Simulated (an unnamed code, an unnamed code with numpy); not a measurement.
## AlGaAs2 ([001] superlattice of 3 + 3 monolayers, cell built by hand): Seebeck coefficient, 900 K against p-type doping, fitted and tested on a withheld row

The structure was built from a prototype and need not be the compound's stable phase.

System: AlGaAs2 ([001] superlattice of 3 + 3 monolayers, cell built by hand), 3 Ga, 6 As and 3 Al in the cell, space group P-4m2. Cell as run: a = 4.014, b = 4.014, c = 16.985 Å, angles 90.0, 90.0, 90.0°, 12 atoms.

Method: DFT r2SCAN, scalar-relativistic, plane waves, PAW; PAW set soft_1 (unnamed code). Settings shared by all rows: cutoff 500 eV. A second conduction valley lies only 0.021 eV higher, about kT at 300 K or less and within the error of the functional, so it shares the electrons and the place of the minimum is not settled. At 300 K and 1e18 cm⁻³ the electrons give a Lorenz number of 2.17e-8 V²/K², against 1.86e-8 for one parabolic band: non-parabolic or further bands raise it, and so does an edge that the interpolation resolves poorly, so the value is rough. Semilocal functionals usually give gaps that are too small, and light masses that are too light along with them. Spin–orbit coupling is left out, which can shift and split bands of the heavier elements.

Boltzmann transport in rigid bands with a constant relaxation time, without phonon drag. Mean of the diagonal.

The table, with one value held back:

| p-type doping (cm⁻³) | Seebeck coefficient, 900 K (μV/K) |
| --- | --- |
| 1.000e17 | 870.8 |
| 1.000e18 | 678.5 |
| 3.000e18 | 583.9 |
| 1.000e19 | 480.4 |
| 3.000e19 | ? |
| 1.000e20 | 285.3 |
| 3.000e20 | 197.2 |
| 1.000e21 | 111.8 |

**Question.** Fit the rows given and predict the Seebeck coefficient, 900 K at p-type doping = 3.000e19 cm⁻³.

**Law.** For a non-degenerate semiconductor the Seebeck coefficient moves by (k/e) ln 10 = 198 μV/K for each decade of carriers, a straight line in log10 n. Only rows with |S| over 200 μV/K (a picked bound, near the onset of degeneracy) and past any maximum of |S| are used. In symbols, S = c0 + c1 log10 n, with Seebeck coefficient, 900 K in μV/K.

**Fit.** Least squares on 5 rows: the means are 18.4954 for log10 n and 579.78 for the value; the sums about the means are Sxx = 5.00042 and Sxy = -977.395. So c1 = Sxy/Sxx = -195.462 and c0 = 579.78 − c1 × 18.4954 = 4194.94.

| p-type doping (cm⁻³) | log10 n | computed | fit | computed − fit |
| --- | --- | --- | --- | --- |
| 1.000e17 | 17 | 870.8 | 872.09 | -1.29 |
| 1.000e18 | 18 | 678.5 | 676.62 | 1.88 |
| 3.000e18 | 18.477 | 583.9 | 583.39 | 0.51 |
| 1.000e19 | 19 | 480.4 | 481.16 | -0.76 |
| 1.000e20 | 20 | 285.3 | 285.70 | -0.40 |

The slope is -195 μV/K a decade, 99 % of the non-degenerate 198.

**Prediction.** At p-type doping = 3.000e19 cm⁻³, log10 n = 19.477, so the law predicts 387.93 μV/K. The computed value is 386.5 μV/K, 1.43 below the prediction (0.4 % of it). The row lies between fitted rows, so this is an interpolation. The miss is 1.3 times the rms residual of the fit, 1.11.

Wall times in the study that this comes from, which may hold more runs than are used here (unnamed code, r2SCAN, AlGaAs2, 12 atoms, cutoff 500 eV), all on 4 threads of Intel Xeon at 2.50GHz (Skylake/Cascade Lake), shared host:

| run | k-mesh | dense mesh | runs | wall time |
| --- | --- | --- | --- | --- |
| SCF | 4×4×1 | – | 1 | 23 s |
| cell relaxation | 6×6×2 | – | 2 | 2.3 to 3.4 min each |
| SCF, dense-mesh levels and bands, from a saved state | 6×6×2 | 10×10×4 | 1 | 2.7 min |
| SCF and states at listed k-points, from a saved state | 6×6×2 | – | 1 | 5.6 min |

Each time is that of one step. Some steps read the files of earlier runs, which need not all be listed here.

[Hosts, paths, dates, database ids (printed as entryN), source tags and the programs' standing remarks are cut or masked in the printed files.]
